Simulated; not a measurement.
# SrBe3 (built on the sites of a database entry of Ca3Pb): phonon inputs changed

Which inputs matter for the phonons of SrBe3 (built on the sites of a database entry of Ca3Pb), and which break the run?

Method: DFT PBEsol, scalar-relativistic, plane waves, norm-conserving pseudopotentials.

The structure was built from a prototype and need not be the compound's stable phase.

### Step 1. Set-up

Symmetry: Pm-3m, No. 221, cubic system. Conventional cell: a = 4.189 Å, b = 4.189 Å, c = 4.189 Å, α = 90.00°, β = 90.00°, γ = 90.00°. Nearest to Be lie 4 Sr at 2.96 Å and 8 Be at 2.96 Å. Sr has 12 Be at 2.96 Å nearest. Farther neighbours are not listed.

### Step 2. Linear response at the zone centre

The cell comes from relaxations at this level that are not shown. The zone centre comes first: it holds the modes that light can see, as far as symmetry allows. No field response is asked, since the mesh shows no gap.

File input.yaml:

```yaml
crystal:
  lattice:
    - [4.1890090279, 0.0, 0.0]
    - [0.0, 4.1890090279, 0.0]
    - [0.0, 0.0, 4.1890090279]
  atoms:
    - { symbol: Be, position: [0.0, 0.5, 0.5] }
    - { symbol: Be, position: [0.5, 0.5, 0.0] }
    - { symbol: Be, position: [0.5, 0.0, 0.5] }
    - { symbol: Sr, position: [0.0, 0.0, 0.0] }
kpoints:
  mp_grid: { grid: [10, 10, 10] }
hamiltonian:
  xc: pbesol
  pseudopotentials: { kind: nc }
scf:
  occupations: { method: methfessel_paxton, width: 0.15 }
output:
  eigenvalues: true
phonons:
  method: dfpt
```

Run with:

```console
$ dft run input.yaml --threads 4 --pin off --max-ram 7168MiB --backend cpu --events-out ev --progress --plain --runs-dir out
```

Numbers of over 12 decimals in the logs are rounded to 6 here.

The program printed:

```text
zone centre: on kpoints.mp_grid the ground state, and the responses unless they are solved on pairs of k-points, stand on 216 of the mesh's 1000 k-points, reduced under 8 symmetry operations, with k and −k counted as one. Each operation leaves every solved displacement unchanged or reverses it
Engine: dft, aarch64-unknown-linux-gnu
Pseudopotentials: kind: nc
Pseudopotential: Be, nc, valence charge 4, recommended cutoff 1197.300995 eV (normal), Be.nc.paw (PseudoDojo's, or run here from an input of PseudoDojo's: the run reads no file of this project's for it)
Pseudopotential: Sr, nc, valence charge 10, recommended cutoff 925.187132 eV (normal), Sr.nc.paw (PseudoDojo's, or run here from an input of PseudoDojo's: the run reads no file of this project's for it)
Functional definition: PBEsol
  exchange = pbesol_x
  correlation = pbesol_c
Crystal: 4 atoms, lattice volume = 73.508 Å³
Basis set: ecut = 1197.300995 eV, 6931 PW (Γ), exchange–correlation on 96×96×96 points (8 copies of the dense FFT grid, shifted against one another)
Bands: 15, of which v1, the nominal top of the filled ones, is band 11 counted from 1 (10 counted from 0)
Symmetry: 48 space group operations
k-points: 216 of 1000 (irreducible under 8 space group operations)
Non-local potential: Be, projectors of the file, l = 0: 2, l = 1: 2
Non-local potential: Sr, projectors of the file, l = 0: 2, l = 1: 2, l = 2: 2
Initial density: superposition of atomic densities (chi_scale 0.1, normalization cell, long waves kept (reshape's long-wave potential 0.00 eV rms))
Initial wavefunctions: pseudopotential atomic-orbital guess
Functional: x = pbesol(κ = 0.804, μ = 0.123457), c = pbesol(β = 0.046)
SCF iter   1: F=—  HF=-2059.908667 eV  |F-HF|=—  |Δ(HF+E_count)|=         —  Δρ=2.86e-2  dr2=7.30e-1  ethr=3.10e-3  ⟨swp⟩=6.2  Hψ=20955  notcnv=0
preconditioner: auto → Kerker (q_TF=auto, 2.231 Å⁻¹)  [metal: Δε(μ)=0.009 eV  Ē_g=4.249 eV  σ=0.150 eV  W_gap=0.05  n_scr=18 (ndim 8)  ℏωp=12.2 eV  f_vac=0.000  D(μ)=3.92/eV (n_scr^D=32)]
SCF iter   2: F=—  HF=-2059.739565 eV  |F-HF|=—  |Δ(HF+E_count)|=   1.69e-1  S|Δr|=    0.00e0  Δρ=1.53e-2  dr2=2.86e-1  ethr=3.10e-3  ⟨swp⟩=1.3  Hψ=5047  notcnv=0
SCF iter   3: F=—  HF=-2059.632808 eV  |F-HF|=—  |Δ(HF+E_count)|=   1.07e-1  S|Δr|=    0.00e0  Δρ=2.74e-3  dr2=2.23e-3  ethr=1.30e-3  ⟨swp⟩=3.1  Hψ=5571  notcnv=0
SCF iter   4: F=—  HF=-2059.633001 eV  |F-HF|=—  |Δ(HF+E_count)|=   1.92e-4  S|Δr|=    0.00e0  Δρ=3.83e-4  dr2=8.52e-5  ethr=1.01e-5  ⟨swp⟩=2.1  Hψ=4949  notcnv=0
SCF iter   5: F=—  HF=-2059.633008 eV  |F-HF|=—  |Δ(HF+E_count)|=   7.55e-6  S|Δr|=    0.00e0  Δρ=9.27e-5  dr2=6.20e-6  ethr=3.87e-7  ⟨swp⟩=2.2  Hψ=4944  notcnv=0
SCF iter   6: F=—  HF=-2059.633015 eV  |F-HF|=—  |Δ(HF+E_count)|=   7.03e-6  S|Δr|=    0.00e0  Δρ=1.34e-5  dr2=8.18e-8  ethr=2.82e-8  ⟨swp⟩=1.1  Hψ=3316  notcnv=0
SCF iter   7: F=—  HF=-2059.633102 eV  |F-HF|=—  |Δ(HF+E_count)|=   8.66e-5  S|Δr|=    0.00e0  Δρ=2.49e-6  dr2=3.75e-9  ethr=3.72e-10  ⟨swp⟩=2.1  Hψ=5079  notcnv=0
SCF iter   8: F=—  HF=-2059.633102 eV  |F-HF|=—  |Δ(HF+E_count)|=  4.89e-10  S|Δr|=    0.00e0  Δρ=3.86e-7  dr2=9.12e-11  ethr=1.70e-11  ⟨swp⟩=2.6  Hψ=5538  notcnv=0
SCF iter   9: F=-2059.633102 eV  HF=-2059.633102 eV  |F-HF|=1.36e-12  |Δ(HF+E_count)|=  4.09e-12  S|Δr|=    0.00e0  Δρ=8.39e-8  dr2=4.32e-12  ethr=1.00e-12  ⟨swp⟩=8.4  Hψ=19590  notcnv=0
the search or the solves at the SCF's close seem to have found levels that the self-consistency loop had missed (the run counts 2). By its estimate they hold under 1e-12 electrons; where the run keeps them, the occupations were computed again with them
SCF 1 converged in 9 iterations: F = -2059.633102 eV  dr2 = 4.32e-12
DFPT response loops at Γ: preconditioner auto → Kerker (q_TF=auto, 2.231 Å⁻¹) (partly filled bands, converged f_vac=0.000); β = 1.00, the filter's whole step (`scf.mixing.beta` (0.50) is not read by the response loops under this deck's `scf.mixing.preconditioner`; to damp them name `kerker` or `kerker_dos`, under which they read `scf.mixing.beta`, and type it under 1.00, their step now; both keys bind the ground state too); Broyden in place of MSR1
SCF converged after 9 iterations
Stability not checked: this state was not tested for a lower state beside it, because cold or Methfessel-Paxton smearing, or corrected tetrahedra, fill the levels in a way that the test cannot read (fill_not_monotonic; see scf.lower_state_search)
Free energy (F): -2059.633102 eV
Harris-Foulkes:  -2059.633102 eV  (|F-HF|=1.36e-12)
Internal energy: -2059.634117 eV  (E = F + TS)
E sigma→0 (E₀):  -2059.633355 eV
Entropy (-TS):   0.001015 eV (0.254 meV/atom)
Fermi energy:    5.807480 eV
--- Per-component energies (eV) ---
  E_band       = -655.727799
  E_kinetic    = 951.273796
  E_local      = -1187.483117  (includes V_loc(G=0)·N_el)
  E_nonlocal   = -693.849093
  E_hartree    = 343.516186
  E_xc         = -414.953526
  E_vxc        = -412.701749  (∫ρ·V_xc dr)
  E_ewald      = -1058.138362
  E_smearing   = 0.001015  (= −TS)
  E_closure    = 0.000000  (closes the sum)
  Σ components = -2059.633102   (vs F -2059.633102, Δ=0.00e0)
--- Band table (eV; the first three rows and the last of 216) ---
  k-point 0: bands = [... 7 lower, -0.5106, 5.5304, 5.5304, 6.1760, 6.1760, 6.1760, 10.5904, 10.5904]
  k-point 1: bands = [... 7 lower, -0.4149, 4.9729, 5.5709, 6.1585, 6.1585, 6.6632, 9.8396, 9.8396]
  k-point 2: bands = [... 7 lower, -0.1359, 4.1168, 5.6863, 6.1006, 6.1006, 7.3996, 9.2612, 9.2612]
  k-point 215: bands = [... 7 lower, 3.8022, 3.8022, 3.8022, 3.8560, 5.6287, 5.6287, 5.6287, 11.5379]
--- Phonons (Γ-DFPT): 3 representative perturbations + reference, on 216 of 1000 k-points (Σ response iterations 11) ---
  k mesh reduced under 8 symmetry operations, with k and −k counted as one. Each operation leaves every solved displacement unchanged or reverses it
  ASR residual: 2.734e-5 → 0.000e0 eV/Å²; symmetrization residual: 1.511e-6 eV/Å²
  ASR residual per site (eV/Å²): 2.73e-5 2.73e-5 2.73e-5 3.21e-6
  Γ frequencies (cm⁻¹): -311.38 -311.38 -311.38 0.00 0.00 0.00 301.90 301.90 301.90 327.50 327.50 327.50
  non-analytic LO–TO correction: not included (Born effective charges unavailable; polar crystals: no LO–TO splitting at Γ)
```

Wall time 66 s (4 threads of Arm Neoverse V2, shared host); peak memory 3 GiB; 4.3 min of CPU time.

This step gave:

- volume per atom: 18.38 Å³
- gap on the k-mesh: 0 eV
- sum-rule residual before enforcement: 2.73e-5 eV/Å²
- point group: m-3m
- highest optical mode at the zone centre (no LO-TO term): 327.5 cm⁻¹
- lowest optical zone-centre mode: -311.4 cm⁻¹

Patterns of degenerate modes are one choice out of their space. Modes at Γ, with each element's share of the kinetic energy (negative means imaginary):

| mode | frequency (cm⁻¹) | symmetry | Be % | Sr % |
| --- | --- | --- | --- | --- |
| 1 | -311.4 | T1u | 98 | 2 |
| 2 | -311.4 | T1u | 98 | 2 |
| 3 | -311.4 | T1u | 98 | 2 |
| 4 | 0.0 | acoustic | 24 | 76 |
| 5 | 0.0 | acoustic | 24 | 76 |
| 6 | 0.0 | acoustic | 24 | 76 |
| 7 | 301.9 | T2u | 100 | 0 |
| 8 | 301.9 | T2u | 100 | 0 |
| 9 | 301.9 | T2u | 100 | 0 |
| 10 | 327.5 | T1u | 78 | 22 |
| 11 | 327.5 | T1u | 78 | 22 |
| 12 | 327.5 | T1u | 78 | 22 |

Displacements in mode 1 (-311.4 cm⁻¹), the largest set to 1:
```
Be1  0.00 -0.28  0.17
Be2  0.00 -0.28 -0.62
Be3  0.00  1.00  0.17
Sr4  0.00 -0.05  0.03
```

Displacements in mode 11 (327.5 cm⁻¹), the largest set to 1:
```
Be1  0.04  1.00 -0.22
Be2  0.08  1.00 -0.10
Be3  0.08  0.44 -0.22
Sr4 -0.02 -0.25  0.06
```

Before it was imposed, the acoustic sum rule was missed by 2.7e-5 eV/Å². Small misses are needed for a sound result but don't prove that mesh and cutoff are converged. The lowest optical mode is imaginary, 311.4i cm⁻¹, so the energy falls along it.

### Step 3. Response at finite wavevector

Stability and thermal properties need the whole zone. Linear response on a 2×2×2 q mesh gives force constants as far as a supercell of that size would.

Edit input.yaml of step 2 so:

```diff
@@ -21 +21,8 @@
   method: dfpt
+  qmesh: [2, 2, 2]
+  temperatures: { t_max: 1000, t_step: 50 }
+  qpath:
+    path:
+      - [[0.0, 0.0, 0.0], [0.0, 0.5, 0.0], [0.5, 0.5, 0.0], [0.0, 0.0, 0.0], [0.5, 0.5, 0.5], [0.0, 0.5, 0.0]]
+      - [[0.5, 0.5, 0.5], [0.5, 0.5, 0.0]]
+    npoints: 10
```

The program printed:

```text
[...]
Crystal: 4 atoms, lattice volume = 73.508 Å³
Basis set: ecut = 1197.300995 eV, 6931 PW (Γ), exchange–correlation on 96×96×96 points (8 copies of the dense FFT grid, shifted against one another)
Bands: 15, of which v1, the nominal top of the filled ones, is band 11 counted from 1 (10 counted from 0)
Symmetry: 48 space group operations
k-points: 56 of 1000
[...]
SCF iter   1: F=—  HF=-2059.908684 eV  |F-HF|=—  |Δ(HF+E_count)|=         —  Δρ=2.86e-2  dr2=7.30e-1  ethr=3.10e-3  ⟨swp⟩=6.1  Hψ=5408  notcnv=0
[...]
SCF iter   9: F=-2059.633102 eV  HF=-2059.633102 eV  |F-HF|=9.09e-13  |Δ(HF+E_count)|=  5.00e-12  S|Δr|=    0.00e0  Δρ=8.24e-8  dr2=4.25e-12  ethr=1.00e-12  ⟨swp⟩=8.5  Hψ=5093  notcnv=0
[...]
SCF 1 converged in 9 iterations: F = -2059.633102 eV  dr2 = 4.25e-12
[...]
iter 1 solved again at ethr=5.49e-8 eV; its pass at ethr=3.10e-3 eV (dr2=1.21e-5 eV) is discarded
SCF iter   1: F=—  HF=-2059.633012 eV  |F-HF|=—  |Δ(HF+E_count)|=         —  Δρ=5.48e-7  dr2=1.63e-10  ethr=5.49e-8  ⟨swp⟩=4.3  Hψ=8519  notcnv=0
eigensolver tolerance schedule: the retry pair's looser diagonalisation over-reported the residual by 74208.51 of it (diagonalisation noise at an unbounded share of the residual, at the tolerance the schedule requests for it); recorded, not acted on — ethr = c·dr2/N_el stays at c = 1.0e-1
[...]
SCF iter   2: F=—  HF=-2059.633102 eV  |F-HF|=—  |Δ(HF+E_count)|=   8.97e-5  S|Δr|=    0.00e0  Δρ=2.75e-7  dr2=2.91e-11  ethr=1.00e-12  ⟨swp⟩=4.1  Hψ=2384  notcnv=0
[...]
SCF iter   4: F=-2059.633102 eV  HF=-2059.633102 eV  |F-HF|=1.36e-12  |Δ(HF+E_count)|=  4.09e-12  S|Δr|=    0.00e0  Δρ=7.77e-8  dr2=3.74e-12  ethr=1.00e-12  ⟨swp⟩=2.2  Hψ=1699  notcnv=0
SCF 2 converged in 4 iterations: F = -2059.633102 eV  dr2 = 3.74e-12
phonons: the bands overlap, so this run is a metal and interpolates without the dipole-dipole term. If the crystal is really an insulator or semiconductor, its LO-TO splitting is missing
NSCF: frozen V_eff on 56 k-points
WARN: eigensolver did not converge (k=45): 1 band(s) unlocked after 2 eigensolves, warm-restarted (20 sweeps on the last) at ethr=1.09e-12 eV (storage-precision floor; scheduled 1.00e-12 eV) (lowest unlocked band 14, counted from 0; max residual 1.59e-5 eV among the unlocked bands, 1.59e-5 eV over every band; other slots of this pass that fall short are told together in one closing line; warning suppressed until the next SCF loop or pass starts)
WARN: eigensolver did not converge in 5 slots of this pass, the one above among them; of largest residual over every band (k=48): 1 band(s) unlocked (lowest unlocked band 14, counted from 0; max residual 1.69e-4 eV among the unlocked bands, 1.69e-4 eV over every band); of lowest unlocked band (k=45): band 14
[...]
DFPT response loops at q = (0, 0, 0) (fractional): preconditioner auto → Kerker (q_TF=auto, 2.231 Å⁻¹) (partly filled bands, converged f_vac=0.000); β = 1.00, the filter's whole step (`scf.mixing.beta` (0.50) is not read by the response loops under this deck's `scf.mixing.preconditioner`; to damp them name `kerker` or `kerker_dos`, under which they read `scf.mixing.beta`, and type it under 1.00, their step now; both keys bind the ground state too); Broyden in place of MSR1
[...]
SCF converged after 9 iterations
[...]
Free energy (F): -2059.633102 eV
[...]
Internal energy: -2059.634117 eV  (E = F + TS)
E sigma→0 (E₀):  -2059.633355 eV
Entropy (-TS):   0.001015 eV (0.254 meV/atom)
Fermi energy:    5.807480 eV
[...]
--- Band table (eV; the first three rows and the last of 56) ---
  k-point 0: bands = [... 7 lower, -0.5106, 5.5304, 5.5304, 6.1760, 6.1760, 6.1760, 10.5904, 10.5904]
  k-point 1: bands = [... 7 lower, -0.4149, 4.9729, 5.5709, 6.1585, 6.1585, 6.6632, 9.8396, 9.8396]
  k-point 2: bands = [... 7 lower, -0.1359, 4.1168, 5.6863, 6.1006, 6.1006, 7.3996, 9.2612, 9.2612]
  k-point 55: bands = [... 7 lower, 3.8022, 3.8022, 3.8022, 3.8560, 5.6287, 5.6287, 5.6287, 11.5379]
--- Phonons (Γ-DFPT): 3 representative perturbations + reference (Σ response iterations 9) ---
  ASR residual: 5.416e-5 → 0.000e0 eV/Å²; symmetrization residual: 1.752e-6 eV/Å²
  ASR residual per site (eV/Å²): 3.04e-5 3.04e-5 3.04e-5 5.42e-5
[...]
--- Phonons (arbitrary-q DFPT): 4 irreducible q on the 2×2×2 mesh ---
  q = [0.0000, 0.0000, 0.0000] (star 1, of the zone-centre solve; hermiticity 5.02e-7, symmetrization 1.08e-14): -311.38 -311.38 -311.38 -0.00 -0.00 0.00 301.90 301.90 301.90 327.50 327.50 327.50
  q = [0.0000, 0.0000, -0.5000] (star 3, 7 solved perturbations in 1332 linear systems a pass and spin channel, the states on 216 of 1000 k-point pairs; hermiticity 1.46e-7, symmetrization 7.28e-8, the responses' own estimated error 3.9e-5 eV/Å²): -320.69 -320.69 -292.74 74.96 74.96 161.08 239.10 246.98 277.64 277.64 283.68 283.68
[...]
sum rule: each row above includes the acoustic sum rule's correction from the zone centre's row sums; it moved no ω² by more than (0.96 cm⁻¹)²
  mesh force constants: q→R imaginary residual 1.61e-17; ASR residual 5.416e-5 → 0.000e0 eV/Å²; symmetrization residual 3.997e-15 eV/Å²
  interpolated dispersion: 62 rows × 12 modes
  density of states and harmonic sums: on the 16×16×16 q-mesh, interpolated from the force constants of a 2×2×2 supercell (no non-analytic term)
  largest difference from the sums on the solved wave vectors: F 1.01e-1 eV, S 1.34e-4 and C_V 3.24e-5 eV/K
  zero-point energy: 0.110528 eV/cell   skipped modes (ω ≤ 0): 742, of them read as no rigid motion or as one in doubt: 739 (4.498e0 modes/cell left out, lowest -363.61 cm⁻¹)   left out of the sums: 3.75e-1 of the cell's modes: C_V's classical limit lies that fraction below 3 k_B per atom; for a crystal, a wire or a layer, F and S can be off by more, and a phonons.interpolated_qmesh denser along its periods is the remedy for the sampling
```

It took 4.4 min on 4 threads; peak memory 2.3 GiB.

This step gave:

| Item | Value |
| --- | --- |
| sum-rule residual before enforcement | 5.42e-5 eV/Å² |
| lowest frequency on the path | -363.6 cm⁻¹ |
| highest frequency on the path or at a solved wavevector | 391.6 cm⁻¹ |
| lowest mode on the q mesh (acoustic modes at Γ apart) | -360.1 cm⁻¹ |

Frequencies (cm⁻¹) solved at each irreducible wavevector; negative means imaginary. Frequencies by wavevector, by row:

| q in reciprocal lattice units | star | mode 1 | mode 2 | mode 3 | mode 4 | mode 10 | mode 11 | mode 12 |
| --- | --- | --- | --- | --- | --- | --- | --- | --- |
| 0 0 0 | 1 | -311.4 | -311.4 | -311.4 | 0 | 327.5 | 327.5 | 327.5 |
| 0 0 -0.5 | 3 | -320.7 | -320.7 | -292.7 | 75 | 277.6 | 283.7 | 283.7 |
| 0 -0.5 -0.5 | 3 | -360.1 | -329.6 | -259.5 | -68.4 | 268.9 | 268.9 | 382 |
| -0.5 -0.5 -0.5 | 1 | -357.2 | -184.5 | -184.5 | -184.5 | 391.6 | 391.6 | 391.6 |

Symmetry leaves 4 wavevectors to solve. The lowest mode among them, the acoustic zeros apart, lies at q = (0, -0.5, -0.5) and is imaginary, 360.1i cm⁻¹, so the energy falls along it. Between them the interpolated path dips to 364i cm⁻¹.

### Step 4. Test: a path without a q mesh

The change under test: a path without a q mesh. Against the base run the input also has a cap on SCF iterations.

input.yaml, the sections that differ from step 3:

```yaml
scf:
  occupations: { method: methfessel_paxton, width: 0.15 }
  max_iter: 50
phonons:
  method: dfpt
  qpath: { path: [[0, 0, 0], [0.5, 0, 0]], npoints: 10 }
# crystal, kpoints, hamiltonian, output: as in step 3
```

The program printed:

```text
Error: invalid value for `phonons.qpath`: set with method: dfpt but no qmesh — the dispersion is interpolated from the force constants that qmesh's solves give; without qmesh the run has at most the zone centre's force constants, and it interpolates nothing from them; set qmesh ([4, 4, 4], say), the mesh of wave vectors that is solved, alongside qpath
```

Wall time 0.01 s (4 threads); peak memory 0.14 GiB.

The input was rejected at the start.

The program's message: “Error: invalid value for `phonons.qpath`: set with method: dfpt but no qmesh — the dispersion is interpolated from the force constants that qmesh's solves give; without qmesh the run has at most the z …”

The fault put into the input: a path without a q mesh.

### Step 5. Test: a typed displacement of 0.002 Å

The change under test: a typed displacement of 0.002 Å. A short step drowns in force noise and a long one picks up anharmonic terms. Against the base run the input also has finite displacements, to which this key belongs, in place of linear response, in the unit cell.

Edit input.yaml of step 4 so:

```diff
@@ -17,3 +17,2 @@
   occupations: { method: methfessel_paxton, width: 0.15 }
-  max_iter: 50
 output:
@@ -21,3 +20,4 @@
 phonons:
-  method: dfpt
-  qpath: { path: [[0, 0, 0], [0.5, 0, 0]], npoints: 10 }
+  method: fd
+  supercell: [1, 1, 1]
+  amplitude: 0.002
```

The program printed:

```text
[...]
Crystal: 4 atoms, lattice volume = 73.508 Å³
Basis set: ecut = 1197.300995 eV, 6931 PW (Γ), exchange–correlation on 96×96×96 points (8 copies of the dense FFT grid, shifted against one another)
Bands: 15, of which v1, the nominal top of the filled ones, is band 11 counted from 1 (10 counted from 0)
Symmetry: 48 space group operations
k-points: 56 of 1000
[...]
SCF iter   1: F=—  HF=-2059.908706 eV  |F-HF|=—  |Δ(HF+E_count)|=         —  Δρ=2.86e-2  dr2=7.30e-1  ethr=3.10e-3  ⟨swp⟩=6.1  Hψ=5408  notcnv=0
[...]
SCF iter   9: F=-2059.633102 eV  HF=-2059.633102 eV  |F-HF|=2.27e-12  |Δ(HF+E_count)|=  3.64e-12  S|Δr|=    0.00e0  Δρ=8.71e-8  dr2=4.43e-12  ethr=1.00e-12  ⟨swp⟩=6.7  Hψ=4228  notcnv=0
[...]
SCF 1 converged in 9 iterations: F = -2059.633102 eV  dr2 = 4.43e-12
Symmetry: 6 space group operations
k-points: 116 of 1000 (time reversal used)
[...]
SCF iter   6: F=-2059.633088 eV  HF=-2059.633088 eV  |F-HF|=4.55e-13  |Δ(HF+E_count)|=  1.55e-11  S|Δr|=    0.00e0  Δρ=5.72e-8  dr2=1.49e-12  ethr=1.00e-12  ⟨swp⟩=6.1  Hψ=8194  notcnv=0
SCF 2 converged in 6 iterations: F = -2059.633088 eV  dr2 = 1.49e-12
Symmetry: 2 space group operations
k-points: 282 of 1000 (time reversal used)
[...]
SCF iter   6: F=-2059.633100 eV  HF=-2059.633100 eV  |F-HF|=0.00e0  |Δ(HF+E_count)|=  3.18e-12  S|Δr|=    0.00e0  Δρ=2.69e-8  dr2=2.43e-13  ethr=1.00e-12  ⟨swp⟩=6.0  Hψ=19585  notcnv=0
SCF 3 converged in 6 iterations: F = -2059.633100 eV  dr2 = 2.43e-13
SCF converged after 9 iterations
[...]
Free energy (F): -2059.633102 eV
[...]
Internal energy: -2059.634117 eV  (E = F + TS)
E sigma→0 (E₀):  -2059.633355 eV
Entropy (-TS):   0.001015 eV (0.254 meV/atom)
Fermi energy:    5.807480 eV
[...]
--- Band table (eV; the first three rows and the last of 56) ---
  k-point 0: bands = [... 7 lower, -0.5106, 5.5304, 5.5304, 6.1760, 6.1760, 6.1760, 10.5904, 10.5904]
  k-point 1: bands = [... 7 lower, -0.4149, 4.9729, 5.5709, 6.1585, 6.1585, 6.6632, 9.8396, 9.8396]
  k-point 2: bands = [... 7 lower, -0.1359, 4.1168, 5.6863, 6.1006, 6.1006, 7.3996, 9.2612, 9.2612]
  k-point 55: bands = [... 7 lower, 3.8022, 3.8022, 3.8022, 3.8560, 5.6287, 5.6287, 5.6287, 11.5379]
--- Phonons: 2 displaced members + reference (amplitude 0.002 Å, Σ member SCF iterations 12) ---
  symmetry images taken by strict's conditions (phonons.symmetry_images: auto; settled by no image being taken that strict refuses)
  ASR residual: 2.733e-5 → 0.000e0 eV/Å²; symmetrization residual: 3.130e-5 eV/Å²
  largest component of a force at the reference: 9.6e-29 eV/Å
  ASR residual per site (eV/Å²): 2.73e-5 2.73e-5 2.73e-5 9.51e-6
[...]
```

It took 27 s on 4 threads; peak memory 1.3 GiB; 1.8 min of CPU time.

Numbers from this step:

```yaml
sum_rule_residual_before_enforcement: 2.73e-5 eV/Å²
```

[end of part 1 of 2]

[Logs are printed without paths, hosts, clocks, repeated set-up lines and the standing remarks that a program may print on its own settings, such as how far it seeks lower states.]

[Hosts, paths, dates, database ids (printed as entryN), source tags and the programs' standing remarks are cut or masked in the printed files.]
